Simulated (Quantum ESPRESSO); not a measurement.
# Li (Im-3m): a volume series of phonon spectra

Which modes of Li drive its thermal expansion?

Calculated with Quantum ESPRESSO 7.5; DFT PBEsol, scalar-relativistic, plane waves, GBRV ultrasoft pseudopotentials.

**1. The starting structure**

The structure is cubic, space group Im-3m (No. 229). The conventional cell has a = 3.509 Å, b = 3.509 Å, c = 3.509 Å, α = 90.00°, β = 90.00°, γ = 90.00°. Nearest to Li lie 8 Li at 3.04 Å.

**2. A first coarse run**

Before spending time, one coarse run tells the gap and the pressure of the starting cell.

Contents of probe.in:

```
&control
   calculation = 'scf'
   prefix = 'x'
   outdir = './tmp'
   pseudo_dir = './pseudo'
   tprnfor = .true.
   tstress = .true.
   verbosity = 'high'
/
&system
   ibrav = 0
   nat = 1
   ntyp = 1
   ecutwfc = 45.0
   ecutrho = 270.0
   occupations = 'smearing'
   smearing = 'gaussian'
   degauss = 0.01
/
&electrons
   conv_thr = 1.0d-07
   mixing_beta = 0.7
   electron_maxstep = 100
/
ATOMIC_SPECIES
 Li      6.9400  Li.upf
CELL_PARAMETERS angstrom
    -1.754650000    1.754650000    1.754650000
     1.754650000   -1.754650000    1.754650000
     1.754650000    1.754650000   -1.754650000
ATOMIC_POSITIONS crystal
 Li     0.000000000   0.000000000   0.000000000
K_POINTS automatic
 8 8 8 0 0 0
```

Launch:

```bash
$ OMP_NUM_THREADS=1 mpirun -n 8 pw.x -nk 8 -in probe.in > probe.out
```

Output:

```text
Program PWSCF v.7.5

     This program is part of the open-source Quantum ESPRESSO suite
     for quantum simulation of materials; please cite
         "P. Giannozzi et al., J. Phys.:Condens. Matter 21 395502 (2009);
         "P. Giannozzi et al., J. Phys.:Condens. Matter 29 465901 (2017);
         "P. Giannozzi et al., J. Chem. Phys. 152 154105 (2020);
     in publications or presentations arising from this work. More details at

     Message from routine setup:
     using ibrav=0 with symmetry is DISCOURAGED, use correct ibrav instead

     G-vector sticks info
     --------------------
     sticks:   dense  smooth     PW     G-vecs:    dense   smooth      PW
     Sum         661     451    173                10889     5979    1433

     Using Slab Decomposition

     bravais-lattice index     =            0
     lattice parameter (alat)  =       5.7431  a.u.
     unit-cell volume          =     145.8237 (a.u.)^3
     number of atoms/cell      =            1
     number of atomic types    =            1
     number of electrons       =         3.00
     number of Kohn-Sham states=            6
     kinetic-energy cutoff     =      45.0000  Ry
     charge density cutoff     =     270.0000  Ry
     scf convergence threshold =      1.0E-07
     mixing beta               =       0.7000
     number of iterations used =            8  plain     mixing
     Exchange-correlation= SLA  PW   PSX  PSC
                           (   1   4  10   8   0   0   0)

     celldm(1)=   5.743148  celldm(2)=   0.000000  celldm(3)=   0.000000
     celldm(4)=   0.000000  celldm(5)=   0.000000  celldm(6)=   0.000000

     crystal axes: (cart. coord. in units of alat)
               a(1) = (  -0.577350   0.577350   0.577350 )
               a(2) = (   0.577350  -0.577350   0.577350 )
               a(3) = (   0.577350   0.577350  -0.577350 )

     reciprocal axes: (cart. coord. in units 2 pi/alat)
               b(1) = ( -0.000000  0.866025  0.866025 )
               b(2) = (  0.866025 -0.000000  0.866025 )
               b(3) = (  0.866025  0.866025  0.000000 )

     PseudoPot. # 1 for Li read from file:
     ./pseudo/Li.upf
     Pseudo is Ultrasoft, Zval =  3.0
     Using radial grid of  751 points,  5 beta functions with:
                l(1) =   0
                l(2) =   0
                l(3) =   0
                l(4) =   1
                l(5) =   1
     Q(r) pseudized with 10 coefficients,  rinner =    1.150   1.150   1.150

     atomic species   valence    mass     pseudopotential
     Li                3.00     6.94000     Li( 1.00)

     48 Sym. Ops., with inversion, found

                                    s                        frac. trans.

      isym =  1     identity

 cryst.   s( 1) = (     1          0          0      )
                  (     0          1          0      )
                  (     0          0          1      )

 cart.    s( 1) = (  1.0000000  0.0000000  0.0000000 )
                  (  0.0000000  1.0000000 -0.0000000 )
                  ( -0.0000000 -0.0000000  1.0000000 )

      isym =  2     180 deg rotation - cart. axis [0,0,1]

 cryst.   s( 2) = (     0          1          0      )
                  (     1          0          0      )
                  (    -1         -1         -1      )

 cart.    s( 2) = ( -1.0000000 -0.0000000  0.0000000 )
                  ( -0.0000000 -1.0000000 -0.0000000 )
                  (  0.0000000  0.0000000  1.0000000 )

      isym =  3     180 deg rotation - cart. axis [0,1,0]

 cryst.   s( 3) = (     0          0          1      )
                  (    -1         -1         -1      )
                  (     1          0          0      )

 cart.    s( 3) = ( -1.0000000  0.0000000 -0.0000000 )
                  ( -0.0000000  1.0000000  0.0000000 )
                  (  0.0000000 -0.0000000 -1.0000000 )

      isym =  4     180 deg rotation - cart. axis [1,0,0]

 cryst.   s( 4) = (    -1         -1         -1      )
                  (     0          0          1      )
                  (     0          1          0      )

 cart.    s( 4) = (  1.0000000 -0.0000000 -0.0000000 )
                  (  0.0000000 -1.0000000  0.0000000 )
                  ( -0.0000000  0.0000000 -1.0000000 )

      isym =  5     180 deg rotation - cart. axis [1,1,0]

 cryst.   s( 5) = (    -1          0          0      )
[...]
cart.    s( 5) = (  0.0000000  1.0000000 -0.0000000 )
[...]
isym =  6     180 deg rotation - cart. axis [1,-1,0]

 cryst.   s( 6) = (     0         -1          0      )
[...]
cart.    s( 6) = ( -0.0000000 -1.0000000 -0.0000000 )
[...]
isym =  7      90 deg rotation - cart. axis [0,0,-1]

 cryst.   s( 7) = (     1          1          1      )
[...]
cart.    s( 7) = ( -0.0000000  1.0000000  0.0000000 )
[...]
isym =  8      90 deg rotation - cart. axis [0,0,1]

 cryst.   s( 8) = (     0          0         -1      )
[...]
cart.    s( 8) = (  0.0000000 -1.0000000  0.0000000 )
[...]
isym =  9     180 deg rotation - cart. axis [1,0,1]

 cryst.   s( 9) = (    -1          0          0      )
[...]
cart.    s( 9) = (  0.0000000 -0.0000000  1.0000000 )
[...]
isym = 10     180 deg rotation - cart. axis [-1,0,1]

 cryst.   s(10) = (     0          0         -1      )
[...]
cart.    s(10) = (  0.0000000 -0.0000000 -1.0000000 )
[...]
isym = 11      90 deg rotation - cart. axis [0,1,0]

 cryst.   s(11) = (     1          1          1      )
[...]
cart.    s(11) = ( -0.0000000  0.0000000  1.0000000 )
[...]
isym = 12      90 deg rotation - cart. axis [0,-1,0]

 cryst.   s(12) = (     0         -1          0      )
[...]
cart.    s(12) = (  0.0000000  0.0000000 -1.0000000 )
[...]
isym = 13     180 deg rotation - cart. axis [0,1,1]

 cryst.   s(13) = (     1          1          1      )
[...]
cart.    s(13) = ( -1.0000000  0.0000000  0.0000000 )
[...]
isym = 14     180 deg rotation - cart. axis [0,1,-1]

 cryst.   s(14) = (    -1          0          0      )
[...]
cart.    s(14) = ( -1.0000000  0.0000000 -0.0000000 )
[...]
isym = 15      90 deg rotation - cart. axis [-1,0,0]

 cryst.   s(15) = (     0         -1          0      )
[...]
k = 0.3248 0.3248 0.0000 (   748 PWs)   bands (ev):

   -45.3092  -0.1821   5.6737  11.0492  12.4261  14.2161

     occupation numbers
     1.0000   1.0000   0.0000   0.0000   0.0000   0.0000

          k =-0.4330-0.4330 0.0000 (   746 PWs)   bands (ev):

   -45.3069   1.0090   3.7947  10.6982  12.1222  13.8367

     occupation numbers
     1.0000   0.0098   0.0000   0.0000   0.0000   0.0000

          k = 0.2165 0.1083 0.1083 (   740 PWs)   bands (ev):

   -45.3164  -1.8639  10.8664  11.3742  12.9910  16.8360

     occupation numbers
     1.0000   1.0000   0.0000   0.0000   0.0000   0.0000

          k = 0.3248 0.2165 0.1083 (   742 PWs)   bands (ev):

   -45.3108  -0.7127   7.3541   9.9628  11.8652  16.6015

     occupation numbers
     1.0000   1.0000   0.0000   0.0000   0.0000   0.0000

          k = 0.4330 0.3248 0.1083 (   746 PWs)   bands (ev):

   -45.3069   0.8464   4.4588   9.2937  11.2458  16.1840

     occupation numbers
     1.0000   0.2600   0.0000   0.0000   0.0000   0.0000

          k = 0.4330 0.2165 0.2165 (   744 PWs)   bands (ev):

[...]
occupation numbers
[...]
k = 0.5413 0.3248 0.2165 (   743 PWs)   bands (ev):

[...]
occupation numbers
[...]
k = 0.2165 0.2165 0.2165 (   724 PWs)   bands (ev):

[...]
occupation numbers
[...]
k = 0.3248 0.3248 0.2165 (   748 PWs)   bands (ev):

[...]
occupation numbers
[...]
k = 0.4330 0.4330 0.2165 (   748 PWs)   bands (ev):

[...]
occupation numbers
[...]
k = 0.0000 0.0000 0.2165 (   739 PWs)   bands (ev):

[...]
occupation numbers
[...]
k = 0.4330 0.3248 0.3248 (   744 PWs)   bands (ev):

[...]
occupation numbers
[...]
k = 0.0000-0.1083 0.3248 (   736 PWs)   bands (ev):

[...]
occupation numbers
[...]
k =-0.0000-0.2165 0.4330 (   749 PWs)   bands (ev):

[...]
k = 0.1083-0.1083 0.4330 (   740 PWs)   bands (ev):

[...]
k =-0.8660-0.3248-0.3248 (   748 PWs)   bands (ev):

[...]
k =-0.7578-0.2165-0.3248 (   742 PWs)   bands (ev):

[...]
k =-0.6495-0.2165-0.2165 (   745 PWs)   bands (ev):

[...]
k = 0.4330 0.4330 0.4330 (   736 PWs)   bands (ev):

[...]
occupation numbers
[...]
k = 0.0000 0.0000 0.4330 (   731 PWs)   bands (ev):

[...]
occupation numbers
[...]
k =-0.0000-0.1083 0.5413 (   748 PWs)   bands (ev):

[...]
occupation numbers
[...]
k =-0.8660-0.2165-0.2165 (   748 PWs)   bands (ev):

[...]
occupation numbers
[...]
k =-0.7578-0.1083-0.2165 (   751 PWs)   bands (ev):

[...]
occupation numbers
[...]
k =-0.0000-0.0000 0.6495 (   743 PWs)   bands (ev):

[...]
occupation numbers
     1.0000   0.0000   0.0000   0.0000   0.0000   0.0000

          k =-0.8660-0.1083-0.1083 (   740 PWs)   bands (ev):

   -45.2976   4.3020   5.2866   6.4231   9.4808  10.7425

     occupation numbers
     1.0000   0.0000   0.0000   0.0000   0.0000   0.0000

          k =-0.8660-0.8660-0.8660 (   736 PWs)   bands (ev):

   -45.2960   6.0571   6.0571   6.0571   8.2363  13.5665

     occupation numbers
     1.0000   0.0000   0.0000   0.0000   0.0000   0.0000

     the Fermi energy is     0.7846 ev

!    total energy              =     -14.36920983 Ry
     estimated scf accuracy    <       0.00000001 Ry
     smearing contrib. (-TS)   =      -0.00063864 Ry
     internal energy E=F+TS    =     -14.36857119 Ry

     The total energy is F=E-TS. E is the sum of the following terms:
     one-electron contribution =      -9.85373434 Ry
     hartree contribution      =       3.69073767 Ry
     xc contribution           =      -3.26664234 Ry
     ewald contribution        =      -4.93893217 Ry

     convergence has been achieved in   6 iterations

     Forces acting on atoms (cartesian axes, Ry/au):

     atom    1 type  1   force =     0.00000000    0.00000000    0.00000000
     The non-local contrib.  to forces
     atom    1 type  1   force =    -0.00000000   -0.00000000    0.00000000
     The ionic contribution  to forces
     atom    1 type  1   force =    -0.00000000   -0.00000000   -0.00000000
     The local contribution  to forces
     atom    1 type  1   force =     0.00000000    0.00000000    0.00000000
     The core correction contribution to forces
     atom    1 type  1   force =     0.00000000    0.00000000    0.00000000
     The Hubbard contrib.    to forces
     atom    1 type  1   force =     0.00000000    0.00000000    0.00000000
     The SCF correction term to forces
     atom    1 type  1   force =     0.00000000    0.00000000    0.00000000

     Total force =     0.000000     Total SCF correction =     0.000000

     Computing stress (Cartesian axis) and pressure

          total   stress  (Ry/bohr**3)                   (kbar)     P=       -7.24
  -0.00004923  -0.00000000  -0.00000000           -7.24       -0.00       -0.00
  -0.00000000  -0.00004923  -0.00000000           -0.00       -7.24       -0.00
  -0.00000000  -0.00000000  -0.00004923           -0.00       -0.00       -7.24

     kinetic stress (kbar)   2145.56     -0.00     -0.00
                               -0.00   2145.56     -0.00
                               -0.00     -0.00   2145.56

     local   stress (kbar)    187.37     -0.00     -0.00
                               -0.00    187.37      0.00
                               -0.00      0.00    187.37

     nonloc. stress (kbar)   -871.70      0.00     -0.00
                                0.00   -871.70     -0.00
                               -0.00     -0.00   -871.70

     hartree stress (kbar)   1241.06      0.00      0.00
                                0.00   1241.06     -0.00
                                0.00     -0.00   1241.06

     exc-cor stress (kbar)  -1048.75      0.00      0.00
                                0.00  -1048.75      0.00
                                0.00      0.00  -1048.75

     corecor stress (kbar)      0.00      0.00      0.00
                                0.00      0.00      0.00
                                0.00      0.00      0.00

     ewald   stress (kbar)  -1660.78     -0.00      0.00
                               -0.00  -1660.78      0.00
                                0.00      0.00  -1660.78

     hubbard stress (kbar)      0.00      0.00      0.00
                                0.00      0.00      0.00
                                0.00      0.00      0.00

     DFT-D   stress (kbar)      0.00      0.00      0.00
[...]
XDM     stress (kbar)      0.00      0.00      0.00
[...]
dft-nl  stress (kbar)      0.00      0.00      0.00
                                0.00      0.00      0.00
                                0.00      0.00      0.00

     TS-vdW  stress (kbar)      0.00      0.00      0.00
                                0.00      0.00      0.00
                                0.00      0.00      0.00

     MDB     stress (kbar)      0.00      0.00      0.00
                                0.00      0.00      0.00
                                0.00      0.00      0.00

     3D-RISM stress (kbar)      0.00      0.00      0.00
                                0.00      0.00      0.00
                                0.00      0.00      0.00

     Writing all to output data dir ./tmp/x.save/ :
     XML data file, charge density, pseudopotentials, collected wavefunctions

   JOB DONE.
```

Wall time 1.1 s (8 MPI ranks of Arm Neoverse V2, shared host).

This step gave:

* volume per atom: 21.61 Å³
* pressure: -0.7240 GPa
* gap on the k-mesh: 0 eV

The start is under -0.72 GPa at this level and looks like a metal on this mesh.

(Part 1 of 6 ends here.)

[Logs are printed without paths, hosts, clocks, repeated set-up lines and the standing remarks that a program may print on its own settings, such as how far it seeks lower states.]

[Hosts, paths, dates, database ids (printed as entryN), source tags and the programs' standing remarks are cut or masked in the printed files.]

[A step with changed settings may run another functional than the one named; its input shows which.]

[Of the runs on displaced cells, only some may be shown.]
